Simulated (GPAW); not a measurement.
# Cutoff, mesh and smearing for a 3-layer slab of K(111), part 3 of 3

Wanted: a convergence study on the slab a 3-layer slab of K(111).

GPAW 26.7.0; GPAW, PAW setups; slab in vacuum.

So far, upper work function (eV): step 2 (relaxation) 2.18; step 3 (the slab's potential) 2.18; step 6 (cutoff 700: ecut = 700) 2.18; step 9 (K mesh 8×8: kpts = [8, 8]) 2.18; step 10 (scheme Marzari-Vanderbilt, smearing 0.2) 2.12.

## 12. Without the dipole layer

The dipole layer is taken out and the cell repeats along the normal.

File run.py:

```python
import json
import numpy as np
from ase import Atoms
from gpaw import GPAW, PW

slab = Atoms(
    ['K', 'K', 'K'],
    positions=[
        [3.69817, 2.13514, 8.00000],
        [7.39634, 4.27028, 9.51124],
        [0.00000, -0.00000, 10.20090]],
    cell=[[7.39634, 0.0, 0.0], [3.69817, 6.40542, 0.0], [0.0, 0.0, 19.01954]],
    pbc=[True, True, True])

slab.calc = GPAW(mode=PW(400), xc='PBE', kpts={'size': (5, 5, 1), 'gamma': True},
                 occupations={'name': 'fermi-dirac', 'width': 0.1}, nbands='140%',
                 convergence={'density': 1e-05}, maxiter=200,
                 symmetry={'tolerance': 1e-3}, txt='slab.txt')
result = {}
energy = slab.get_potential_energy()
fermi = slab.calc.get_fermi_level()
v = slab.calc.get_electrostatic_potential().mean((0, 1)) - fermi
n = slab.calc.get_pseudo_density().mean((0, 1))
L = slab.cell[2, 2]
z = np.arange(len(v)) * L / len(v)
low, high = slab.positions[:, 2].min(), slab.positions[:, 2].max()
below, above = np.interp([low - 5.8, high + 5.8], z, v)
slopes = [np.interp(x, z, np.gradient(v, z)) for x in (low - 5.8, high + 5.8)]
eps = np.array([[slab.calc.get_eigenvalues(k, s) for k in range(len(slab.calc.get_ibz_k_points()))]
                for s in range(slab.calc.get_number_of_spins())]) - fermi
top, bottom = eps[eps < 0].max(), eps[eps > 0].min()
dipole = slab.get_dipole_moment()[2]
print(f'energy {energy:.4f} eV, Fermi level {fermi:.4f} eV, dipole {dipole:.5f} e A')
print(f'potential 5.8 A off the faces, from the Fermi level: lower {below:.4f} eV, upper {above:.4f} eV')
print(f'slope of the potential there: lower {slopes[0]:.5f}, upper {slopes[1]:.5f} eV/A')
print(f'nearest levels on the mesh: {top:.4f} and {bottom:.4f} eV')
print('magnetic moment', round(slab.get_magnetic_moment(), 3))
result.update(energy=energy, fermi=fermi, dipole=dipole, below=below, above=above, slopes=slopes, edges=[top, bottom],
              z=z.tolist(), v=v.tolist(), n=n.tolist(), positions=slab.positions.tolist(),
              forces=slab.get_forces(apply_constraint=False).tolist(), moments=slab.get_magnetic_moments().tolist())
json.dump(result, open('result.json', 'w'))
```

The run is started by

```console
$ OMP_NUM_THREADS=1 OPENBLAS_NUM_THREADS=1 python run.py
```

The log of the run:

```text
energy -2.7727 eV, Fermi level -1.2874 eV, dipole -0.03137 e A
potential 5.8 A off the faces, from the Fermi level: lower 2.1218 eV, upper 2.1546 eV
slope of the potential there: lower -0.00687, upper -0.00550 eV/A
nearest levels on the mesh: -0.1750 and 0.1191 eV
magnetic moment 0.0
```

Run time: 20 s. Hardware: 1 thread of Intel Xeon 6975P-C (Granite Rapids), shared host; peak memory 0.33 GiB.

The run finished with changed settings (dipole = false and pbc_z = true); it serves as a test.

Side by side:

```
                     quantity   this run  sound run  difference
dipole along the normal (e·Å)  -0.031370  -0.020878     -0.0105
     upper work function (eV)     2.1546     2.1773     -0.0227
     lower work function (eV)     2.1218     2.0978      0.0241
```

The two runs differ clearly in the dipole along the normal: -0.0314 e·Å against -0.0209 e·Å.

## 13. Side by side

Results and costs are gathered.

This step: comparison of work functions, dipole and cost (GPAW 26.7.0).

Ladder, by row:

```
   step  code  work function, upper (eV)  work function, lower (eV)  dipole (e Å)  wall time (s)  peak memory (GiB)  threads
     pw  GPAW                      2.177                      2.098      -0.02088          21.01               0.34        1
ecut200  GPAW                      2.177                      2.098      -0.02171           6.84               0.19        1
ecut300  GPAW                      2.177                      2.098      -0.02085          12.59               0.26        1
ecut700  GPAW                      2.176                      2.096      -0.02085          49.03               0.66        1
     k2  GPAW                       2.53                      2.441      -0.02358           11.8               0.31        1
     k3  GPAW                      2.212                      2.129      -0.02168          14.77               0.32        1
     k8  GPAW                      2.181                      2.101      -0.02097          35.59               0.38        1
  smear  GPAW                      2.119                      2.035      -0.02209          21.18               0.34        1
  nodip  GPAW                      2.155                      2.122      -0.03137          19.89               0.33        1
```

## 14. A changed run

One more run, with changed settings.

This step: GPAW, PAW setups; slab in vacuum (GPAW 26.7.0).

Edit run.py of step 12 so:

```diff
@@ -12,7 +12,8 @@
     cell=[[7.39634, 0.0, 0.0], [3.69817, 6.40542, 0.0], [0.0, 0.0, 19.01954]],
-    pbc=[True, True, True])
+    pbc=[True, True, False])
 
-slab.calc = GPAW(mode=PW(400), xc='PBE', kpts={'size': (5, 5, 1), 'gamma': True},
+slab.calc = GPAW(mode=PW(400), xc='pbe96', kpts={'size': (5, 5, 1), 'gamma': True},
                  occupations={'name': 'fermi-dirac', 'width': 0.1}, nbands='140%',
-                 convergence={'density': 1e-05}, maxiter=200,
+                 convergence={'density': 1e-05}, maxiter=100,
+                 poissonsolver={'dipolelayer': 'xy'},
                  symmetry={'tolerance': 1e-3}, txt='slab.txt')
```

The log of the run:

```text
NameError: Unknown functional: pbe96.
```

It took 0.51 s on 1 thread; peak memory 0.1 GiB.

The program refused the input before any cycle.

The program's message: “NameError: Unknown functional: pbe96.”

The change that led to it: xc = "pbe96".

## 15. Summary of results

| Quantity | Value |
| --- | --- |
| work function, upper and lower face | 2.177 and 2.098 eV |
| dipole along the normal | -0.0209 e Å |

What this shows: With plane waves and PBE the work function is 2.18 eV on the upper face and 2.10 eV on the lower. The two faces differ by 0.080 eV, the step that the slab's dipole makes (e p/(ε0 A) gives 0.080 eV), so the dipole layer is needed. The lowest atoms were held at bulk positions, which alone makes the faces unlike. The other smearing (Marzari-Vanderbilt of 0.2 eV in place of Fermi-Dirac of 0.1) moves the two faces by -0.058 and -0.063 eV on the same mesh; a mesh is converged only for its smearing. Over the sound runs of the table the upper face's work function spans 2.119 (smear) to 2.181 eV (k8). The slab is only 2.2 Å thick between its outer nuclei, so the values belong to this film more than to the surface of the bulk metal. The in-plane lattice was kept as typed, which isn't the functional's own and leaves some strain; spin-orbit coupling and temperature are left out.

[Logs are printed without paths, hosts, clocks, repeated set-up lines and the standing remarks that a program may print on its own settings, such as how far it seeks lower states.]

[Hosts, paths, dates, database ids (printed as entryN), source tags and the programs' standing remarks are cut or masked in the printed files.]
